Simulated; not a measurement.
**Simulated STM of Co monolayer on Au(111), started ferromagnetic**

Aim: Tersoff-Hamann images and vacuum spectra of Co monolayer on Au(111), started ferromagnetic.

Calculated with an electronic-structure code; plane-wave DFT, PBE, built-in PAW, in the first sound run; inputs show where later runs differ.

Report form: the programs' logs are mostly left out.

### Step 1. Starting point

The cell holds 10 atoms: 8 Au and 2 Co. Its edges and angles: a = 5.770 Å, b = 2.885 Å, c = 26.318 Å, α = 90.0°, β = 90.0°, γ = 60.0°. Vacuum lies along c.

As a file:

```cif
data_structure
_symmetry_space_group_name_H-M 'P 1'
_symmetry_Int_Tables_number 1
_cell_length_a 5.7700
_cell_length_b 2.8850
_cell_length_c 26.3184
_cell_angle_alpha 90.000
_cell_angle_beta 90.000
_cell_angle_gamma 60.000
_cell_volume 379.41
loop_
_atom_site_label
_atom_site_type_symbol
_atom_site_fract_x
_atom_site_fract_y
_atom_site_fract_z
_atom_site_occupancy
Au1 Au 0.33333 0.66667 0.32297 1
Au2 Au 0.83333 0.66667 0.32297 1
Au3 Au 0.00000 0.00000 0.41247 1
Au4 Au 0.50000 0.00000 0.41247 1
Au5 Au 0.16667 0.33333 0.50197 1
Au6 Au 0.66667 0.33333 0.50197 1
Au7 Au 0.33333 0.66667 0.59148 1
Au8 Au 0.83333 0.66667 0.59148 1
Co9 Co 0.00000 0.00000 0.67703 1
Co10 Co 0.50000 0.00000 0.67703 1
```

### Step 2. Relaxation

The structure is relaxed first, because levels and dipoles at a surface follow the positions of the outer atoms.

Contents of input.yaml:

```yaml
crystal:
  lattice:
    - [5.7699913345, 0.0, 0.0]
    - [1.4424978336, 2.4984795376, 0.0]
    - [0.0, 0.0, 26.3184333447]
  atoms:
    - { symbol: Au, position: [0.33333333, 0.66666667, 0.3229675524] }
    - { symbol: Au, position: [0.83333333, 0.66666667, 0.3229675524] }
    - { symbol: Au, position: [0.0, 0.0, 0.412470946] }
    - { symbol: Au, position: [0.5, 0.0, 0.412470946] }
    - { symbol: Au, position: [0.16666667, 0.33333333, 0.5019743396] }
    - { symbol: Au, position: [0.66666667, 0.33333333, 0.5019743396] }
    - { symbol: Au, position: [0.33333333, 0.66666667, 0.5914777332] }
    - { symbol: Au, position: [0.83333333, 0.66666667, 0.5914777332] }
    - { symbol: Co, position: [0.0, 0.0, 0.6770324476], spin: 3.0 }
    - { symbol: Co, position: [0.5, 0.0, 0.6770324476], spin: 3.0 }
magnetization:
  spin_polarized: true
kpoints:
  mp_grid: { grid: [6, 11, 1] }
hamiltonian:
  xc: pbe
scf:
  occupations: { method: fermi_dirac, width: 0.1 }
  convergence: { dr2_threshold: 1.0e-08 }
efield:
  axis: 3
  dipole_correction: true
  ramp_position: 0.97
  ramp_width: 0.06
relax:
  f_tol: 0.015
  max_steps: 90
  constraints: [{ sites: [0, 1, 2, 3] }]
output:
  write_potential: true
  write_density: true
  volumetric_format: npy
```

Started as:

```
> dft run input.yaml --threads 4 --pin off --max-ram 12288MiB --backend cpu --events-out ev --progress --plain --runs-dir out
```

The job ended after 10 min (4 threads of Arm Neoverse V2, shared host; peak memory 2.5 GiB; 40 min of CPU time).

The steps of the relaxation:

```tsv
step	energy less that of the first step (eV)	largest force component (eV/Å)
1	0.0000	0.9847
2	-0.1708	0.2481
3	-0.1861	0.0265
4	-0.1863	0.0021
```

The atoms that moved most (Å):

```tsv
atom	dx	dy	dz	length
Au8	-0.008	0.020	0.223	0.224
Au7	-0.008	0.020	0.223	0.224
Au6	-0.004	0.008	0.104	0.105
Au5	-0.004	0.008	0.104	0.105
Co10	-0.007	0.020	0.058	0.061
Co9	-0.007	0.020	0.058	0.061
```

This step gave:

```yaml
energy_at_zero_smearing: -115442.9345 eV
total_moment: 3.721 μB
work_function_upper_face: 4.819 eV
work_function_lower_face: 5.152 eV
dipole_along_the_normal: 0.02654 e·Å
step_between_the_vacuum_levels: -0.3332 eV
```

Site moment by atom:

```tsv
atom	site moment (μB)
Au1	0.00
Au2	0.00
Au3	0.00
Au4	0.00
Au5	-0.01
Au6	-0.01
Au7	0.02
Au8	0.02
Co9	1.98
Co10	1.98
```

The relaxation took 4 steps and lowered the energy by 0.19 eV; the largest force on the free atoms ends at 0.0021 eV/Å.

The work function of the upper face is 4.82 eV.

### Step 3. Band densities for the images

This step: plane-wave DFT, PBE, built-in PAW; Tersoff-Hamann images.

In the Tersoff-Hamann model the current follows the density of the states between the Fermi level and the bias, at the tip's place. That density is a faint tail, so the mesh is dense, empty bands are added and converged tightly, and narrow windows give the spectrum.

Contents of input.yaml:

```yaml
crystal:
  lattice:
    - [5.7699913345, 0.0, 0.0]
    - [1.4424978336, 2.4984795376, 0.0]
    - [0.0, 0.0, 26.3184333447]
  atoms:
    - { symbol: Au, position: [0.33333333, 0.66666667, 0.3229675524] }
    - { symbol: Au, position: [0.83333333, 0.66666667, 0.3229675524] }
    - { symbol: Au, position: [0.0, 0.0, 0.412470946] }
    - { symbol: Au, position: [0.5, 0.0, 0.412470946] }
    - { symbol: Au, position: [0.1652879829, 0.3364150779, 0.5059365135] }
    - { symbol: Au, position: [0.6652879829, 0.3364150779, 0.5059365135] }
    - { symbol: Au, position: [0.3299926592, 0.674716594, 0.5999327404] }
    - { symbol: Au, position: [0.8299926592, 0.674716594, 0.5999327404] }
    - { symbol: Co, position: [-0.0031836325, 0.007951471, 0.679219648], spin: 3.0 }
    - { symbol: Co, position: [0.4968163675, 0.007951471, 0.679219648], spin: 3.0 }
magnetization:
  spin_polarized: true
kpoints:
  mp_grid: { grid: [12, 24, 1] }
hamiltonian:
  xc: pbe
scf:
  occupations: { method: fermi_dirac, width: 0.05 }
  convergence: { dr2_threshold: 1.0e-09 }
  n_extra_bands: 22
efield:
  axis: 3
  dipole_correction: true
  ramp_position: 0.97
  ramp_width: 0.06
output:
  band_densities:
    - { e_range: [-0.3, 0] }
    - { e_range: [-1.0, 0] }
    - { e_range: [-2.0, 0] }
    - { e_range: [0, 0.3] }
    - { e_range: [0, 1.0] }
    - { e_range: [0, 2.0] }
    - { e_range: [-2.0, -1.8] }
    - { e_range: [-1.8, -1.6] }
    - { e_range: [-1.6, -1.4] }
    - { e_range: [-1.4, -1.2] }
    - { e_range: [-1.2, -1.0] }
    - { e_range: [-1.0, -0.8] }
    - { e_range: [-0.8, -0.6] }
    - { e_range: [-0.6, -0.4] }
    - { e_range: [-0.4, -0.2] }
    - { e_range: [-0.2, 0.0] }
    - { e_range: [0.0, 0.2] }
    - { e_range: [0.2, 0.4] }
    - { e_range: [0.4, 0.6] }
    - { e_range: [0.6, 0.8] }
    - { e_range: [0.8, 1.0] }
    - { e_range: [1.0, 1.2] }
    - { e_range: [1.2, 1.4] }
    - { e_range: [1.4, 1.6] }
    - { e_range: [1.6, 1.8] }
    - { e_range: [1.8, 2.0] }
  band_residual_tolerance: 0.0001
  dos: { projected: true, e_range: [-5, 4] }
  write_potential: true
  write_density: true
  volumetric_format: npy
```

Wall time 30 min (4 threads); peak memory 11 GiB; 2 h of CPU time.

Numbers from this step:

```
energy at zero smearing        : -115442.9450 eV
total moment                   : 3.786 μB
work function, upper face      : 4.858 eV
work function, lower face      : 5.148 eV
dipole along the normal        : 0.02304 e·Å
decay constant at -0.3 V       : 1.207 Å⁻¹
decay constant at -1 V         : 1.192 Å⁻¹
decay constant at -2 V         : 1.222 Å⁻¹
decay constant at +0.3 V       : 1.145 Å⁻¹
decay constant at +1 V         : 1.075 Å⁻¹
decay constant at +2 V         : 1.036 Å⁻¹
step between the vacuum levels : -0.2892 eV
```

Tip height over the top atom over a1 and a2. Constant current at the density 4.419e-05 e/Å^3, sample bias +0.3 V.

Ten even steps from '0' (3.480 Å) to '9' (3.531 Å):
```
99752124689975212468
88752112578875211257
78752101467875210146
67642001246764200124
56542000135654200013
34432000023443200002
23332000012333200001
12221100011222110001
11111100011111110001
11111111111111111111
21101122222110112222
21101123332110112333
42101234554210123455
53211235665321123566
65311246776531124677
86421246888642124688
97531246899753124689
98632236899863223689
99642235899964223589
99742124799974212479
```
Columns: a1 from 0 to 0.95; rows upwards: a2 from 0 to 0.95.

Tip height over the top atom over a1 and a2. Constant current at the density 1.708e-04 e/Å^3, sample bias +1 V.

Ten even steps from '0' (3.487 Å) to '9' (3.521 Å):
```
99752124689975212468
88753113578875311357
78753112467875311246
67653111356765311135
55542101235554210123
44432100124443210012
23332100122333210012
22222111112222211111
11111111111111111111
11001122221100112222
21000122322100012232
21000123432100012343
32000134553200013455
53100135665310013566
64200135776420013577
75310136787531013678
87421136898742113689
98531135899853113589
98642125799864212579
99742124799974212479
```
Columns: a1 from 0 to 0.95; rows upwards: a2 from 0 to 0.95.

Tip height over the top atom over a1 and a2. Constant current at the density 4.857e-04 e/Å^3, sample bias +2 V, tip polarisation 0.4 along the up spin.

Values in Å, 12 rows by 16 columns, each cell a mean:
```
3.515 3.513 3.507 3.499 3.494 3.497 3.504 3.511 3.515 3.513 3.507 3.499 3.494 3.497 3.504 3.511
3.512 3.512 3.507 3.500 3.494 3.495 3.500 3.507 3.512 3.512 3.507 3.500 3.494 3.495 3.500 3.507
3.507 3.508 3.505 3.500 3.494 3.493 3.496 3.502 3.507 3.508 3.505 3.500 3.494 3.493 3.496 3.502
3.501 3.502 3.501 3.498 3.494 3.492 3.493 3.497 3.501 3.502 3.501 3.498 3.494 3.492 3.493 3.497
3.496 3.497 3.497 3.496 3.494 3.493 3.493 3.494 3.496 3.497 3.497 3.496 3.494 3.493 3.493 3.494
3.494 3.493 3.493 3.493 3.494 3.495 3.495 3.495 3.494 3.493 3.493 3.493 3.494 3.495 3.495 3.495
3.495 3.492 3.491 3.491 3.494 3.497 3.498 3.498 3.495 3.492 3.491 3.491 3.494 3.497 3.498 3.498
3.499 3.494 3.491 3.490 3.494 3.499 3.502 3.503 3.499 3.494 3.491 3.490 3.494 3.499 3.502 3.503
3.504 3.498 3.492 3.490 3.494 3.501 3.506 3.508 3.504 3.498 3.492 3.490 3.494 3.501 3.506 3.508
3.510 3.504 3.496 3.492 3.495 3.502 3.508 3.512 3.510 3.504 3.496 3.492 3.495 3.502 3.508 3.512
3.514 3.509 3.501 3.495 3.495 3.501 3.509 3.514 3.514 3.509 3.501 3.495 3.495 3.501 3.509 3.514
3.517 3.512 3.504 3.497 3.494 3.499 3.508 3.514 3.517 3.512 3.504 3.497 3.494 3.499 3.508 3.514
```
Columns: a1 from 0 to 0.95; rows upwards: a2 from 0 to 0.95.

Tip height over the top atom over a1 and a2. Constant current at the density 4.324e-05 e/Å^3, sample bias -0.3 V, tip polarisation 0.4 along the up spin.

Ten even steps from '0' (3.487 Å) to '9' (3.523 Å):
```
99742113689974211368
99752112579975211257
88752101468875210146
67652101356765210135
56642100135664210013
44442100124444210012
33332100013333210001
12221100011222110001
11111100011111110001
11111111111111111111
11000112211100011221
21000123332100012333
31000123443100012344
43100134554310013455
64200135666420013566
75310135787531013578
86421135888642113588
98531135899853113589
98631125799863112579
99742124799974212479
```
Columns: a1 from 0 to 0.95; rows upwards: a2 from 0 to 0.95.

Density over a1 and a2. Constant height 3.5 Å over the top atom, sample bias -1 V, tip polarisation 0.4 along the up spin.

Ten even steps from '_' (1.37 × 1e-4 e/Å³) to '@' (1.40 × 1e-4 e/Å³):
```
@@@@##++--..::--**@@@@@@##++--..::--**@@
@@@@%%**--::::--**%%@@@@%%**--::::--**%%
@@@@%%**--::..--++##@@@@%%**--::..--++##
%%%%%%**==::..::==**%%%%%%**==::..::==**
**####**==::....--++**####**==::....--++
++****++--::....::--++****++--::....::--
==++++==--::......--==++++==--::......--
----------::......::----------::......::
::::::::::..........::::::::::..........
........................................
....____........::......____........::..
....______....::::::....______....::::::
::..________::------::..________::------
--::________::--====--::________::--====
==--..______::==++++==--..______::==++++
**==::______::==******==::______::==****
##**--..____::==**####**--..____::==**##
%%##==::....::==##%%%%##==::....::==##%%
@@%%**--....::==##@@@@%%**--....::==##@@
@@@@##==::..::==##@@@@@@##==::..::==##@@
```
Columns: a1 from 0 to 0.95; rows upwards: a2 from 0 to 0.95.

Table of local density of states 4 A over the top atom by energy, zero at the Fermi level; values in e/(Å³ eV):

```tsv
energy (eV)	mean over the cell	over the first top atom	over the second top atom	over Co (atom 9)	over Au (atom 7)
-1.90	8.5e-6	8.6e-6	8.6e-6	8.6e-6	8.4e-6
-1.70	1.7e-5	1.7e-5	1.7e-5	1.7e-5	1.6e-5
-1.50	1.4e-5	1.5e-5	1.5e-5	1.5e-5	1.3e-5
-1.30	1.3e-5	1.3e-5	1.3e-5	1.3e-5	1.3e-5
-1.10	1.2e-5	1.1e-5	1.1e-5	1.1e-5	1.2e-5
-0.90	3.4e-6	3.1e-6	3.1e-6	3.1e-6	3.5e-6
-0.70	2.0e-5	1.9e-5	1.9e-5	1.9e-5	2.1e-5
-0.50	6.4e-5	6.2e-5	6.2e-5	6.2e-5	6.5e-5
-0.30	1.3e-4	1.3e-4	1.3e-4	1.3e-4	1.3e-4
-0.10	4.6e-5	4.8e-5	4.8e-5	4.8e-5	4.5e-5
0.10	5.8e-5	6.1e-5	6.1e-5	6.1e-5	5.7e-5
0.30	3.3e-5	3.3e-5	3.3e-5	3.3e-5	3.3e-5
0.50	6.2e-5	6.3e-5	6.3e-5	6.3e-5	6.1e-5
0.70	6.6e-5	6.7e-5	6.7e-5	6.7e-5	6.5e-5
0.90	7.5e-5	7.6e-5	7.6e-5	7.6e-5	7.4e-5
1.10	9.9e-5	1.0e-4	1.0e-4	1.0e-4	9.9e-5
1.30	1.0e-4	1.0e-4	1.0e-4	1.0e-4	1.0e-4
1.50	1.1e-4	1.2e-4	1.2e-4	1.2e-4	1.1e-4
1.70	1.5e-4	1.5e-4	1.5e-4	1.5e-4	1.5e-4
1.90	9.4e-5	9.7e-5	9.7e-5	9.7e-5	9.3e-5
```

The spin polarisation of the vacuum states at 4 A by energy, zero at the Fermi level:

```tsv
energy (eV)	mean over the cell	over the first top atom	over the second top atom	over Co (atom 9)	over Au (atom 7)
-1.90	0.526	0.543	0.543	0.543	0.513
-1.70	0.510	0.541	0.541	0.541	0.490
-1.50	0.0860	0.187	0.187	0.187	0.0286
-1.30	0.163	0.210	0.210	0.210	0.145
-1.10	0.173	0.255	0.255	0.255	0.150
-0.90	0.415	0.569	0.569	0.569	0.395
-0.70	0.314	0.448	0.448	0.448	0.241
-0.50	-0.432	-0.410	-0.410	-0.410	-0.443
-0.30	-0.916	-0.914	-0.914	-0.914	-0.916
-0.10	0.104	0.0795	0.0795	0.0795	0.122
0.10	-0.0124	-0.0378	-0.0378	-0.0378	0.00518
0.30	0.690	0.670	0.670	0.670	0.698
0.50	0.689	0.681	0.681	0.681	0.685
0.70	0.393	0.392	0.392	0.392	0.391
0.90	-0.620	-0.622	-0.622	-0.622	-0.620
1.10	0.516	0.519	0.519	0.519	0.514
1.30	-0.378	-0.378	-0.378	-0.378	-0.379
1.50	-0.0707	-0.0689	-0.0689	-0.0689	-0.0719
1.70	-0.189	-0.188	-0.188	-0.188	-0.186
1.90	0.0238	0.0137	0.0137	0.0137	0.0302
```

States from 0 to 2 eV. Table of planar mean of the window's density by height over the top atom:

```tsv
height over the top atom (Å)	planar mean of the window's density (e/Å³)
1.50	0.0216
1.75	0.0142
2.00	0.00901
2.25	0.00564
2.50	0.00349
2.75	0.00214
3.00	0.00130
3.25	7.9e-4
3.50	4.8e-4
3.75	2.8e-4
4.00	1.7e-4
4.25	1.0e-4
4.50	6.0e-5
4.75	3.5e-5
5.00	2.1e-5
5.25	1.2e-5
5.50	7.2e-6
5.75	4.2e-6
6.00	2.5e-6
6.25	1.5e-6
6.50	8.5e-7
6.75	5.0e-7
```

Projected DOS per atom over height of the atomic layer and energy from the Fermi level. Layers: Au2 Au2 Au2 Au2 Co2 from below.

Ten even steps from '_' (0.09 states/eV) to '@' (3.97 states/eV), each cell a mean:
```
__________
__________
__________
__________
__________
__________
__________
________..
________++
________**
________**
________++
________--
..__..::@@
****==::**
****==::##
++--==::--
**==##==..
**--==++..
##==++++__
********__
--++++++__
```
Columns: height of the atomic layer (Å) from 8.5 to 17.9 (not evenly spaced); rows upwards: energy from the Fermi level (eV) from -4.97 to 3.92.

Site moment by atom:

```tsv
atom	site moment (μB)
Au1	0.00
Au2	0.00
Au3	0.00
Au4	0.00
Au5	0.00
Au6	0.00
Au7	0.02
Au8	0.02
Co9	1.99
Co10	1.99
```

Spin density in the ca plane at fractional y = 0.000, with atoms of Au and Co within 0.2 Å of it.

Values in e/Å³, 8 rows by 16 columns, each cell a mean:
```
0.0 0.0 0.0 0.0 0.0 0.0 0.0 0.0 0.3 1.1 0.0 0.0 0.0 0.0 0.0 0.0
0.0 0.0 0.0 0.0 0.0 0.0 0.0 0.0 0.0 0.0 0.0 0.0 0.0 0.0 0.0 0.0
0.0 0.0 0.0 0.0 0.0 0.0 0.0 0.0 0.0 0.0 0.0 0.0 0.0 0.0 0.0 0.0
0.0 0.0 0.0 0.0 0.0 0.0 0.0 0.0 0.4 2.1 0.0 0.0 0.0 0.0 0.0 0.0
0.0 0.0 0.0 0.0 0.0 0.0 0.0 0.0 0.3 1.2 0.0 0.0 0.0 0.0 0.0 0.0
0.0 0.0 0.0 0.0 0.0 0.0 0.0 0.0 0.0 0.0 0.0 0.0 0.0 0.0 0.0 0.0
0.0 0.0 0.0 0.0 0.0 0.0 0.0 0.0 0.0 0.1 0.0 0.0 0.0 0.0 0.0 0.0
0.0 0.0 0.0 0.0 0.0 0.0 0.0 0.0 0.4 2.1 0.0 0.0 0.0 0.0 0.0 0.0
```
Columns run along c (16.0 Å, from fractional 0.34 to 0.94 of the cell), rows up along a (5.8 Å). Atoms in or near the plane, at fractional coordinates: Au at (0.41, 0.00), Au at (0.41, 0.50), Co at (0.68, 0.00), Co at (0.68, 0.50).

Band density in the ca plane at fractional y = 0.000, with atoms of Au and Co within 0.2 Å of it.

Values in units of 1e-1 Å⁻³, 8 rows by 16 columns, each cell a mean:
```
0.0 0.1 0.1 0.0 0.0 0.0 0.0 0.0 1.0 3.4 0.2 0.0 0.0 0.0 0.0 0.0
0.0 0.0 0.0 0.0 0.1 0.0 0.1 0.1 0.1 0.2 0.1 0.0 0.0 0.0 0.0 0.0
0.0 0.0 0.0 0.0 0.1 0.0 0.1 0.1 0.1 0.3 0.1 0.0 0.0 0.0 0.0 0.0
0.0 0.1 0.2 0.0 0.0 0.0 0.0 0.0 1.7 6.5 0.3 0.0 0.0 0.0 0.0 0.0
0.0 0.1 0.1 0.0 0.0 0.0 0.0 0.0 1.0 3.6 0.2 0.0 0.0 0.0 0.0 0.0
0.0 0.0 0.0 0.0 0.1 0.0 0.1 0.1 0.1 0.2 0.1 0.0 0.0 0.0 0.0 0.0
0.0 0.0 0.0 0.0 0.1 0.0 0.1 0.1 0.1 0.3 0.1 0.0 0.0 0.0 0.0 0.0
0.0 0.1 0.2 0.0 0.0 0.0 0.0 0.0 1.8 6.7 0.3 0.0 0.0 0.0 0.0 0.0
```
Columns run along c (16.0 Å, from fractional 0.34 to 0.94 of the cell), rows up along a (5.8 Å). Atoms in or near the plane, at fractional coordinates: Au at (0.41, 0.00), Au at (0.41, 0.50), Co at (0.68, 0.00), Co at (0.68, 0.50).

Band density in the ca plane at fractional y = 0.000, with atoms of Au and Co within 0.2 Å of it.

Values in Å⁻³, 8 rows by 16 columns, each cell a mean:
```
0.0 0.0 0.0 0.0 0.0 0.0 0.0 0.0 0.3 1.0 0.0 0.0 0.0 0.0 0.0 0.0
0.0 0.0 0.0 0.0 0.0 0.0 0.0 0.0 0.0 0.1 0.0 0.0 0.0 0.0 0.0 0.0
0.0 0.0 0.0 0.0 0.0 0.0 0.0 0.0 0.0 0.1 0.0 0.0 0.0 0.0 0.0 0.0
0.0 0.0 0.1 0.0 0.0 0.0 0.0 0.0 0.4 1.8 0.1 0.0 0.0 0.0 0.0 0.0
0.0 0.0 0.0 0.0 0.0 0.0 0.0 0.0 0.3 1.1 0.0 0.0 0.0 0.0 0.0 0.0
0.0 0.0 0.0 0.0 0.0 0.0 0.0 0.0 0.0 0.1 0.0 0.0 0.0 0.0 0.0 0.0
0.0 0.0 0.0 0.0 0.0 0.0 0.0 0.0 0.0 0.1 0.0 0.0 0.0 0.0 0.0 0.0
0.0 0.0 0.1 0.0 0.0 0.0 0.0 0.0 0.4 1.9 0.1 0.0 0.0 0.0 0.0 0.0
```
Columns run along c (16.0 Å, from fractional 0.34 to 0.94 of the cell), rows up along a (5.8 Å). Atoms in or near the plane, at fractional coordinates: Au at (0.41, 0.00), Au at (0.41, 0.50), Co at (0.68, 0.00), Co at (0.68, 0.50).

By hand: a state at energy E under a flat barrier decays with κ = 0.512 √(barrier in eV) Å⁻¹. For the window at +0.3 V the mean barrier is 4.86 − (+0.15) = 4.71 eV, so κ = 1.11 Å⁻¹ for states at the zone centre; the fit gives 1.14 Å⁻¹. It is larger, as for states with momentum along the surface, which decay faster.

Over the biases and setpoints the corrugation runs from 0.0066 to 0.051 Å.

### Step 4. A changed input

A run with a changed input: it repeats the earlier run that gave the images with kpoints.mp_grid.grid from [12, 24, 1] to [3, 6, 1]; its output block differs too.

input.yaml, the sections that differ from step 3:

```yaml
kpoints:
  mp_grid: { grid: [3, 6, 1] }
output:
  band_densities: [{ e_range: [-1.0, 0] }, { e_range: [0, 1.0] }]
  write_potential: true
  write_density: true
  volumetric_format: npy
# crystal, magnetization, hamiltonian, scf, efield: as in step 3
```

Wall time 63 s (4 threads); peak memory 1.7 GiB; 4 min of CPU time.

```tsv
quantity	this run	earlier run	difference
work function, upper face (eV)	4.773	4.858	-0.085
work function, lower face (eV)	4.976	5.148	-0.17
dipole along the normal (e·Å)	0.01611	0.02304	-0.0069
total moment (μB)	3.509	3.786	-0.28
decay constant at -1 V (Å⁻¹)	1.209	1.192	0.017
corrugation at -1 V, setpoint from 3.5 Å (Å)	0.005250	0.006618	-0.0014
corrugation at -1 V, setpoint from 3.5 Å, polarised tip (Å)	0.009810	0.01029	-4.8e-4
decay constant at +1 V (Å⁻¹)	1.097	1.075	0.022
corrugation at +1 V, setpoint from 3.5 Å (Å)	0.03182	0.03341	-0.0016
```

What moves beyond 0.01 in its unit (for the dipole 0.5 % and 5e-5 e·Å, for corrugations under 0.1 Å a tenth of their size): dipole along the normal (-0.00693 e·Å), work function, lower face (-0.172 eV), total moment (-0.277 μB), work function, upper face (-0.085 eV) and decay constant at +1 V (+0.0217 Å⁻¹), among others.

The change shows in the results, which are not taken further.

(Continued in part 2 of 2.)

[Logs are printed without paths, hosts, clocks, repeated set-up lines and the standing remarks that a program may print on its own settings, such as how far it seeks lower states.]

[Hosts, paths, dates, database ids (printed as entryN), source tags and the programs' standing remarks are cut or masked in the printed files.]
